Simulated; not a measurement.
# I(V) of Au(100) / 1 layer MgO / Ag(100), part 2 of 2

How does Au(100) / 1 layer MgO / Ag(100) conduct as the bias rises, and where does the voltage fall?

unnamed code; plane-wave DFT, PBE+D3(BJ), PAW files; relaxation of a short slab with its lowest layers held; PAW set soft_1 (the session's first sound run).

So far. Step 2 (Relaxation of a short slab): One spacing between layers goes from 2.90 Å at the start to 2.38 Å. The largest force component on a free atom ends at 0.012 eV/Å, under the tolerance of 0.03, after 6 steps.

**3. Current against voltage**

Bulk layers are now laid under and over the relaxed middle, so that the leads repeat exactly. The density is solved on a 7×7 mesh with one point along the slab's normal, since vacuum closes the cell; the transmission takes a finer 20×20 mesh, because tunnelling weighs small parts of the zone. The current is taken at 300 K, and the energy step of 0.036 eV resolves that Fermi function; the density is filled with the wider smearing of 0.1 eV, which the coarser mesh needs. The outer part of each lead acts as a reservoir. Both signs of the bias are run because the two electrodes differ.

This step: plane-wave DFT, PBE, PAW files; density and current solved under bias between two reservoirs (Landauer), middle relaxed in a short slab, bulk layers laid on; PAW set soft_1.

System of this step: Au(100) / 1 layer MgO / Ag(100). The cell holds 27 atoms: 13 Au, 1 O, 1 Mg and 12 Ag. Cell: a = 2.884 Å, b = 2.884 Å, c = 66.223 Å, α = 90.0°, β = 90.0°, γ = 90.0°. It derives from MgO and Ag and Au. Regions: left lead, 13 atoms (13 Au); barrier, 2 atoms (1 O and 1 Mg); right lead, 12 atoms (12 Ag). Vacuum lies along c.

The input, input.yaml:

```yaml
crystal:
  lattice:
    - [2.8837582304, 0.0, 0.0]
    - [0.0, 2.8837582304, 0.0]
    - [0.0, 0.0, 66.2225082367]
  atoms:
    - { symbol: Au, position: [0.0, 0.0, 0.1057042414] }
    - { symbol: Au, position: [0.5, 0.5, 0.1364962645] }
    - { symbol: Au, position: [0.0, 0.0, 0.1672882875] }
    - { symbol: Au, position: [0.5, 0.5, 0.1980803106] }
    - { symbol: Au, position: [0.0, 0.0, 0.2288723336] }
    - { symbol: Au, position: [0.5, 0.5, 0.2596643567] }
    - { symbol: Au, position: [0.0, 0.0, 0.2904563797] }
    - { symbol: Au, position: [0.5, 0.5, 0.3212484028] }
    - { symbol: Au, position: [0.0, 0.0, 0.3520404258] }
    - { symbol: Au, position: [0.5, 0.5, 0.3828324489] }
    - { symbol: Au, position: [0.0, 0.0, 0.4136244719] }
    - { symbol: Au, position: [0.5, 0.5, 0.4450293641] }
    - { symbol: Au, position: [0.0, 0.0, 0.4764682933] }
    - { symbol: O, position: [0.0, 0.0, 0.518062663] }
    - { symbol: Mg, position: [0.5, 0.5, 0.51409125] }
    - { symbol: Ag, position: [0.0, 0.0, 0.5539325727] }
    - { symbol: Ag, position: [0.5, 0.5, 0.5845712682] }
    - { symbol: Ag, position: [0.0, 0.0, 0.6155437172] }
    - { symbol: Ag, position: [0.5, 0.5, 0.6465161663] }
    - { symbol: Ag, position: [0.0, 0.0, 0.6774886153] }
    - { symbol: Ag, position: [0.5, 0.5, 0.7084610643] }
    - { symbol: Ag, position: [0.0, 0.0, 0.7394335134] }
    - { symbol: Ag, position: [0.5, 0.5, 0.7704059624] }
    - { symbol: Ag, position: [0.0, 0.0, 0.8013784114] }
    - { symbol: Ag, position: [0.5, 0.5, 0.8323508605] }
    - { symbol: Ag, position: [0.0, 0.0, 0.8633233095] }
    - { symbol: Ag, position: [0.5, 0.5, 0.8942957586] }
kpoints:
  mp_grid: { grid: [7, 7, 1] }
hamiltonian:
  xc: pbe
  pseudopotentials: { kind: paw, paw: { folder: soft_1 } }
scf:
  occupations: { method: fermi_dirac, width: 0.1 }
  max_iter: 80
output:
  current_voltage:
    leads: [[4, 6], [21, 23]]
    bias: [0.5, -0.5, 1.0, -1.0]
    kmesh: [20, 20]
    de: 0.036
    electrode_ends: [12, 15]
  write_potential: true
  write_density: true
  volumetric_format: npy
  elf: true
```

Started as:

```
$ dft run input.yaml --threads 4 --pin off --max-ram 15360MiB --backend cpu --events-out ev --progress --plain --runs-dir out
```

Numbers of over 12 decimals in the logs are rounded to 6 here.

The program printed:

```text
[...]
Crystal: 27 atoms, lattice volume = 550.710 Å³
Basis set: ecut = 420 eV, 10729 PW (Γ)
Bands: 295, of which v1, the nominal top of the filled ones, is band 246 counted from 1 (245 counted from 0)
Symmetry: 8 space group operations
[...]
k-points: 10 of 49
[...]
SCF iter   1: F=—  HF=-264554.659684 eV  |F-HF|=—  |Δ(HF+E_count)|=         —  Δρ=7.31e-2  dr2=1.25e2  ethr=3.10e-3  ⟨swp⟩=5.7  Hψ=10620  notcnv=0  defer=135
[...]
SCF iter  10: F=-264545.237286 eV  HF=-264545.237286 eV  |F-HF|=1.01e-8  |Δ(HF+E_count)|=   1.62e-7  Δρ=3.18e-6  dr2=6.20e-8  ethr=2.04e-11  ⟨swp⟩=13.8  Hψ=17810  notcnv=0
SCF 1 converged in 10 iterations: F = -264545.237286 eV  dr2 = 6.20e-8
[...]
bias +0 V, iteration  1: dr2 9.49e-2 eV, mean Fermi level 14.1470 eV
bias +0 V, iteration  2: dr2 1.12e-2 eV, mean Fermi level 14.1424 eV
bias +0 V, iteration  3: dr2 7.38e-4 eV, mean Fermi level 14.1458 eV
bias +0 V, iteration  4: dr2 1.32e-4 eV, mean Fermi level 14.1467 eV
bias +0 V, iteration  5: dr2 9.39e-6 eV, mean Fermi level 14.1473 eV
bias +0 V, iteration  6: dr2 2.26e-7 eV, mean Fermi level 14.1474 eV
bias +0 V, iteration  7: dr2 1.96e-8 eV, mean Fermi level 14.1474 eV
bias +0.5 V, iteration  1: dr2 2.89e1 eV, mean Fermi level 14.1369 eV
bias +0.5 V, iteration  2: dr2 5.05e0 eV, mean Fermi level 14.1392 eV
bias +0.5 V, iteration  3: dr2 3.04e-2 eV, mean Fermi level 14.1418 eV
bias +0.5 V, iteration  4: dr2 6.64e-4 eV, mean Fermi level 14.1422 eV
bias +0.5 V, iteration  5: dr2 3.34e-4 eV, mean Fermi level 14.1426 eV
bias +0.5 V, iteration  6: dr2 1.20e-5 eV, mean Fermi level 14.1424 eV
bias +0.5 V, iteration  7: dr2 1.08e-6 eV, mean Fermi level 14.1424 eV
bias +0.5 V, iteration  8: dr2 7.14e-8 eV, mean Fermi level 14.1424 eV
bias -0.5 V, iteration  1: dr2 4.63e-4 eV, mean Fermi level 14.1524 eV
bias -0.5 V, iteration  2: dr2 1.47e-4 eV, mean Fermi level 14.1550 eV
bias -0.5 V, iteration  3: dr2 8.89e-5 eV, mean Fermi level 14.1555 eV
bias -0.5 V, iteration  4: dr2 1.40e-5 eV, mean Fermi level 14.1558 eV
bias -0.5 V, iteration  5: dr2 7.69e-8 eV, mean Fermi level 14.1558 eV
bias +1 V, iteration  1: dr2 7.58e-3 eV, mean Fermi level 14.1390 eV
bias +1 V, iteration  2: dr2 1.18e-3 eV, mean Fermi level 14.1362 eV
bias +1 V, iteration  3: dr2 3.05e-4 eV, mean Fermi level 14.1367 eV
bias +1 V, iteration  4: dr2 3.08e-5 eV, mean Fermi level 14.1365 eV
bias +1 V, iteration  5: dr2 3.04e-6 eV, mean Fermi level 14.1366 eV
bias +1 V, iteration  6: dr2 3.28e-7 eV, mean Fermi level 14.1366 eV
bias +1 V, iteration  7: dr2 1.61e-8 eV, mean Fermi level 14.1366 eV
bias -1 V, iteration  1: dr2 8.14e-3 eV, mean Fermi level 14.1593 eV
bias -1 V, iteration  2: dr2 1.39e-3 eV, mean Fermi level 14.1609 eV
bias -1 V, iteration  3: dr2 2.34e-4 eV, mean Fermi level 14.1613 eV
bias -1 V, iteration  4: dr2 2.06e-5 eV, mean Fermi level 14.1613 eV
bias -1 V, iteration  5: dr2 1.72e-6 eV, mean Fermi level 14.1613 eV
bias -1 V, iteration  6: dr2 1.43e-7 eV, mean Fermi level 14.1613 eV
bias -1 V, iteration  7: dr2 1.90e-9 eV, mean Fermi level 14.1613 eV
transmission: 274 of 2706 steps passed
transmission: 545 of 2706 steps passed
[...]
transmission: 2706 of 2706 steps passed
WARN: The output density's exchange-correlation potential varies sharply where the density is thin. Do not read a vacuum level from v_tot or v_xc, or from such a field of the output density. On a cell that repeats whose density bears no net charge and no dipole along the vacuum's axis use v_es (v_loc + v_h of the components); under efield.dipole_correction with no amplitude use v_es + v_field, which holds any externa [...]
SCF converged after 10 iterations
Free energy (F): -264545.237286 eV
[...]
Internal energy: -264545.053831 eV  (E = F + TS)
E sigma→0 (E₀):  -264545.145558 eV
Entropy (-TS):   -0.183455 eV (-6.795 meV/atom)
Fermi energy:    14.133058 eV
[...]
--- Band table (eV; the first three rows and the last of 10) ---
  k-point 0: bands = [... 242 lower, 12.0857, 12.1438, 12.1764, 12.1764, 12.3867, 12.3885, 12.3885, 12.4983, ... 45 higher]
  k-point 1: bands = [... 242 lower, 12.0755, 12.1692, 12.2553, 12.3266, 12.3534, 12.4206, 12.4810, 12.7066, ... 45 higher]
  k-point 2: bands = [... 242 lower, 12.2133, 12.2433, 12.2987, 12.3770, 12.7246, 13.0518, 13.6545, 13.9463, ... 45 higher]
  k-point 9: bands = [... 242 lower, 16.4131, 16.5015, 16.6977, 16.8179, 16.9950, 17.0641, 17.3292, 17.4092, ... 45 higher]
--- Current–voltage curve ---
  leads      : [4, 6] from 7.00 to 27.39 and [21, 23] from 38.71 to 59.22 Å, reservoirs outside 19.98 and 46.17
  electrodes : end at 31.55 and 36.68 Å
  density    : 318 bands, filled at a thermal energy of 1.000e-1 eV; current at 300 K
  bias (V)   current (A)   every other point   every other energy   edges, levels   drop (V)   electrons moved   misfit (meV)   iterations
        +0      0.0000e0            0.0000e0             0.0000e0        0.0000e0     +0.000            0.00e0           67.2   7
      +0.5     1.0160e-5           1.0119e-5            1.0159e-5      3.8433e-11     +0.400           6.46e-3           69.9   8
      -0.5    -1.0284e-5          -1.0290e-5           -1.0286e-5      1.0819e-10     -0.403          -6.37e-3           64.7   5
        +1     2.0232e-5           2.0119e-5            2.0235e-5       2.5469e-8     +0.794           1.30e-2           79.4   7
        -1    -2.0519e-5          -2.0422e-5           -2.0519e-5      3.9542e-10     -0.805          -1.25e-2           63.8   7
  At 0 V the conductance is 2.0908e-5 S, 2.5142e14 S/m².
```

It took 18 min on 4 threads of Arm Neoverse V1, shared host; peak memory 4.5 GiB.

This run has no spin polarisation although its electron count is odd.

Numbers from this step:

| Item | Value |
| --- | --- |
| free energy | -264545.2373 eV |
| energy at zero smearing | -264545.1456 eV |
| Fermi energy | 14.13 eV |
| conductance at 0 V | 2.51e14 S/m² |
| conductance at 0 V per cell | 0.2698 G₀ |
| current at 0.5 V | 1.02e-5 A |
| voltage drop at 0.5 V | 0.3996 V |
| current at -0.5 V | -1.03e-5 A |
| voltage drop at -0.5 V | -0.4026 V |
| current at 1 V | 2.02e-5 A |
| voltage drop at 1 V | 0.7943 V |
| current at -1 V | -2.05e-5 A |
| voltage drop at -1 V | -0.8052 V |
| cell area | 8.316 Å² |
| I/V at the lowest positive bias, per cell | 0.2623 G₀ |

Cell area 8.316 Å². Current through one cell, I against bias:

```csv
bias (V),"current through one cell, I (μA)"
-1.000,-20.5
-0.500,-10.3
0.000,0
0.500,10.2
1.000,20.2
```

Curves for up to five of the biases; the window between the two Fermi levels is ±V/2. Table of transmission per spin, zone mean by energy, zero at the mean Fermi level; read off at these points:

```csv
energy (eV),0 V,0.5 V,-0.5 V,1 V,-1 V
-0.792,-,-,-,0.288,0.281
-0.684,-,-,-,0.285,0.267
-0.576,-,-,-,0.277,0.273
-0.468,-,0.273,0.273,0.277,0.271
-0.324,-,0.269,0.269,0.269,0.267
-0.216,0.267,0.267,0.271,0.266,0.266
-0.144,0.268,0.266,0.261,0.264,0.265
-0.108,0.267,0.263,0.264,0.261,0.265
-0.036,0.273,0.262,0.265,0.261,0.264
0.000,0.271,0.262,0.265,0.262,0.264
0.108,0.264,0.260,0.264,0.256,0.261
0.216,0.265,0.261,0.264,0.255,0.262
0.324,-,0.261,0.263,0.254,0.262
0.468,-,0.261,0.263,0.248,0.260
0.576,-,-,-,0.251,0.257
0.684,-,-,-,0.251,0.255
0.792,-,-,-,0.250,0.254
```

Open channels of the leads at 0 V, zone mean against energy, zero at the Fermi level:

```csv
energy (eV),channels left,channels right
-0.288,0.902,0.892
-0.252,0.902,0.892
-0.216,0.912,0.892
-0.180,0.922,0.892
-0.144,0.932,0.912
-0.108,0.932,0.912
-0.072,0.932,0.932
-0.036,0.943,0.932
0.000,0.953,0.932
0.036,0.953,0.932
0.072,0.922,0.932
0.108,0.943,0.932
0.144,0.953,0.912
0.180,0.963,0.932
0.216,0.963,0.932
0.252,0.963,0.932
0.288,0.983,0.932
```

The Hartree potential energy less that at 0 V, planar mean by z:

```csv
z (Å),0.5 V (eV),-0.5 V (eV),1 V (eV),-1 V (eV)
0.0,-0.0114,0.005,-0.0183,0.0204
2.5,0.0980,-0.106,0.203,-0.205
5.0,0.204,-0.210,0.417,-0.417
7.5,0.233,-0.231,0.471,-0.463
10.0,0.227,-0.226,0.457,-0.454
12.5,0.213,-0.216,0.428,-0.435
15.0,0.206,-0.206,0.414,-0.415
17.5,0.196,-0.194,0.389,-0.394
20.0,0.191,-0.188,0.378,-0.380
22.5,0.196,-0.194,0.388,-0.390
25.0,0.195,-0.192,0.385,-0.386
27.5,0.196,-0.195,0.384,-0.393
30.0,0.183,-0.183,0.359,-0.366
32.5,0.166,-0.164,0.330,-0.321
35.0,-0.0410,0.0420,-0.0853,0.0840
37.5,-0.197,0.197,-0.397,0.389
40.0,-0.207,0.208,-0.415,0.411
42.5,-0.197,0.199,-0.396,0.393
45.0,-0.204,0.210,-0.406,0.417
47.5,-0.206,0.210,-0.414,0.415
50.0,-0.211,0.212,-0.421,0.427
52.5,-0.221,0.221,-0.441,0.447
55.0,-0.244,0.242,-0.489,0.481
57.5,-0.250,0.248,-0.498,0.497
60.0,-0.252,0.252,-0.503,0.510
62.5,-0.174,0.171,-0.345,0.355
65.0,-0.0649,0.0595,-0.126,0.131
```

ELF in the ca plane at fractional y = 0.000, with atoms of Au and O and Ag within 0.2 Å of it. It is the smooth field of the valence electrons, not physical close to the nuclei.

Values, 5 rows by 16 columns, each cell a mean:
```
0.15 0.24 0.56 0.41 0.15 0.20 0.52 0.49 0.28 0.73 0.49 0.41 0.49 0.19 0.16 0.38
0.19 0.20 0.33 0.26 0.19 0.19 0.30 0.32 0.18 0.53 0.26 0.22 0.24 0.18 0.17 0.22
0.20 0.20 0.22 0.20 0.20 0.19 0.21 0.25 0.13 0.16 0.10 0.15 0.18 0.19 0.17 0.19
0.17 0.21 0.41 0.31 0.17 0.19 0.37 0.37 0.22 0.71 0.37 0.28 0.32 0.18 0.17 0.26
0.14 0.25 0.63 0.45 0.14 0.20 0.58 0.53 0.29 0.63 0.50 0.46 0.56 0.20 0.16 0.43
```
Columns run along c (16.0 Å, from fractional 0.37 to 0.62 of the cell), rows up along a (2.9 Å). Atoms in or near the plane, at fractional coordinates: Au at (0.41, 0.00), Au at (0.48, 0.00), O at (0.52, 0.00), Ag at (0.55, 0.00), Ag at (0.62, 0.00).

Electrostatic potential energy in the ca plane at fractional y = 0.000, with atoms of Au and O and Ag within 0.2 Å of it. With pseudopotentials it is smooth inside the atoms' cores, unlike the true potential.

Ten even steps from '0' (-34 eV) to '9' (17 eV), each cell a mean:
```
99998300027999996100159983127974564599999844
99999621258999998421479998679986445799999964
99999976789999999877899999999998778999999997
99999999999999999999999999999999999999999999
99999988899999999988999999999999889999999998
99999853479999999644689999899997556899999985
99998510048999997200269995348984444699999854
99998300027999996100049982016974684589999845
```
Columns run along c (16.0 Å, from fractional 0.37 to 0.62 of the cell; values clipped at the 3rd and 97th percentile), rows up along a (2.9 Å). Atoms in or near the plane, at fractional coordinates: Au at (0.41, 0.00), Au at (0.48, 0.00), O at (0.52, 0.00), Ag at (0.55, 0.00), Ag at (0.62, 0.00).

Valence density in the ca plane at fractional y = 0.000, with atoms of Au and O and Ag within 0.2 Å of it. It is the smooth field of the valence electrons, not physical close to the nuclei.

Values in units of 1e0 e/Å³, 5 rows by 16 columns, each cell a mean:
```
0.1 0.4 7.1 2.9 0.1 0.2 5.6 4.5 0.3 3.3 0.9 4.8 6.8 0.2 0.1 3.7
0.2 0.2 1.0 0.5 0.2 0.2 0.8 0.7 0.1 0.4 0.2 0.5 0.7 0.2 0.2 0.5
0.3 0.2 0.3 0.2 0.2 0.2 0.3 0.2 0.1 0.1 0.1 0.2 0.2 0.2 0.2 0.2
0.2 0.3 2.3 1.0 0.2 0.2 1.8 1.5 0.2 0.9 0.3 1.2 1.7 0.2 0.2 1.0
0.1 0.5 9.3 3.9 0.1 0.3 7.5 5.9 0.3 4.7 1.2 6.8 9.8 0.2 0.1 5.2
```
Columns run along c (16.0 Å, from fractional 0.37 to 0.62 of the cell), rows up along a (2.9 Å). Atoms in or near the plane, at fractional coordinates: Au at (0.41, 0.00), Au at (0.48, 0.00), O at (0.52, 0.00), Ag at (0.55, 0.00), Ag at (0.62, 0.00).

The biased cycles converged, and the potential of a lead differs from one period to the next by at most 79 meV, more than the few hundredths of an eV wanted.

By hand: at 1 V the transmission averages 0.261 per spin between −V/2 and V/2, so I ≈ G0 T V = 7.748×10⁻⁵ S × 0.261 × 1 V = 2.0e-5 A, against 2.0e-5 A from the program's sum.

**4. Slope of the curve**

This step: plane-wave DFT, PBE, PAW files; density and current solved under bias between two reservoirs (Landauer), differences of the sweep; PAW set soft_1.

dI/dV by differences against bias:

```csv
bias (V),dI/dV by differences (G0 a cell)
-0.750,0.264
-0.250,0.265
0.250,0.262
0.750,0.260
```

Rectification, by row:

```csv
|V| (V),I(+V) / |I(-V)|
0.5,0.9879
1,0.986
```

**5. Summary of results**

| Quantity | Value |
| --- | --- |
| conductance at 0 V | 2.5e14 S/m² |
| current density at -1 V | -2.47e14 A/m² |
| current density at -0.5 V | -1.24e14 A/m² |
| current density at 0.5 V | 1.22e14 A/m² |
| current density at 1 V | 2.43e14 A/m² |
| voltage drop at 1 V | 0.794 V |

**Reading.** The junction passes 2.4e14 A/m² at 1 V and has a conductance of 2.5e14 S/m² at 0 V. With 0.27 G0 per surface cell the junction lies between tunnelling and contact. 79.4 % of the bias falls between the cuts in the two leads at 1 V, the rest at the reservoirs. From 0.5 to 1 V in size, I/V changes by a factor of 1.00 on the positive branch (near linear) and 1.00 on the negative one (near linear). At ±1 V the two directions differ by 1.4 % (1.5 % on the half mesh), too little to show a rectification. The leads' potential fails to repeat by up to 79 meV, more than the few hundredths of an eV wanted. On every other k-point the current differs by up to 0.56 % (at 1 V), a sign, though no proof, that the mesh serves. So thin a layer is no tunnel barrier yet. Spin-orbit coupling is left out, which matters for Au. The MgO is strained by -3.2 % in plane.

[Logs are printed without paths, hosts, clocks, repeated set-up lines and the standing remarks that a program may print on its own settings, such as how far it seeks lower states.]

[Hosts, paths, dates, database ids (printed as entryN), source tags and the programs' standing remarks are cut or masked in the printed files.]
